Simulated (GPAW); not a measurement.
Computed results, one entry a study.

```
! title: Screening of a field by N/Ta(100)
! method: GPAW, PAW setups; slab in vacuum (and 2 further levels or steps)
! program: GPAW 26.7.0
! settings of one run: mode pw, cutoff 500 eV, PBE, k mesh (10, 10), fermi-dirac smearing, smearing width 0.1 eV, nbands 160, dipole on, probe 4.8 Å
! cost: 10 runs, 2.2 h in all on 1 thread of Arm Neoverse V1, shared host (the runs of this entry)
! notes: The in-plane lattice was kept as typed, which isn’t the functional’s own and leaves some strain; spin-orbit coupling and temperature are left out.
! work function, upper and lower face: 3.539 and 3.962 eV
! dipole along the normal: 0.0252 e Å
! induced dipole per field: 0.633 e Å per V/Å
! out-of-plane polarisability per area, α/(ε0 A): 10.5 Å
CELL_PARAMETERS angstrom
3.31000 0.00000 0.00000
0.00000 3.31000 0.00000
0.00000 0.00000 21.19450
ATOMIC_POSITIONS crystal
Ta 0.00000 0.00000 0.33027
Ta 0.50000 0.50000 0.40836
Ta 0.00000 0.00000 0.48444
Ta 0.50000 0.50000 0.56144
Ta 0.00000 0.00000 0.64606
N 0.50000 0.50000 0.66327
```

[Logs are printed without paths, hosts, clocks, repeated set-up lines and the standing remarks that a program may print on its own settings, such as how far it seeks lower states.]

[Hosts, paths, dates, database ids (printed as entryN), source tags and the programs' standing remarks are cut or masked in the printed files.]
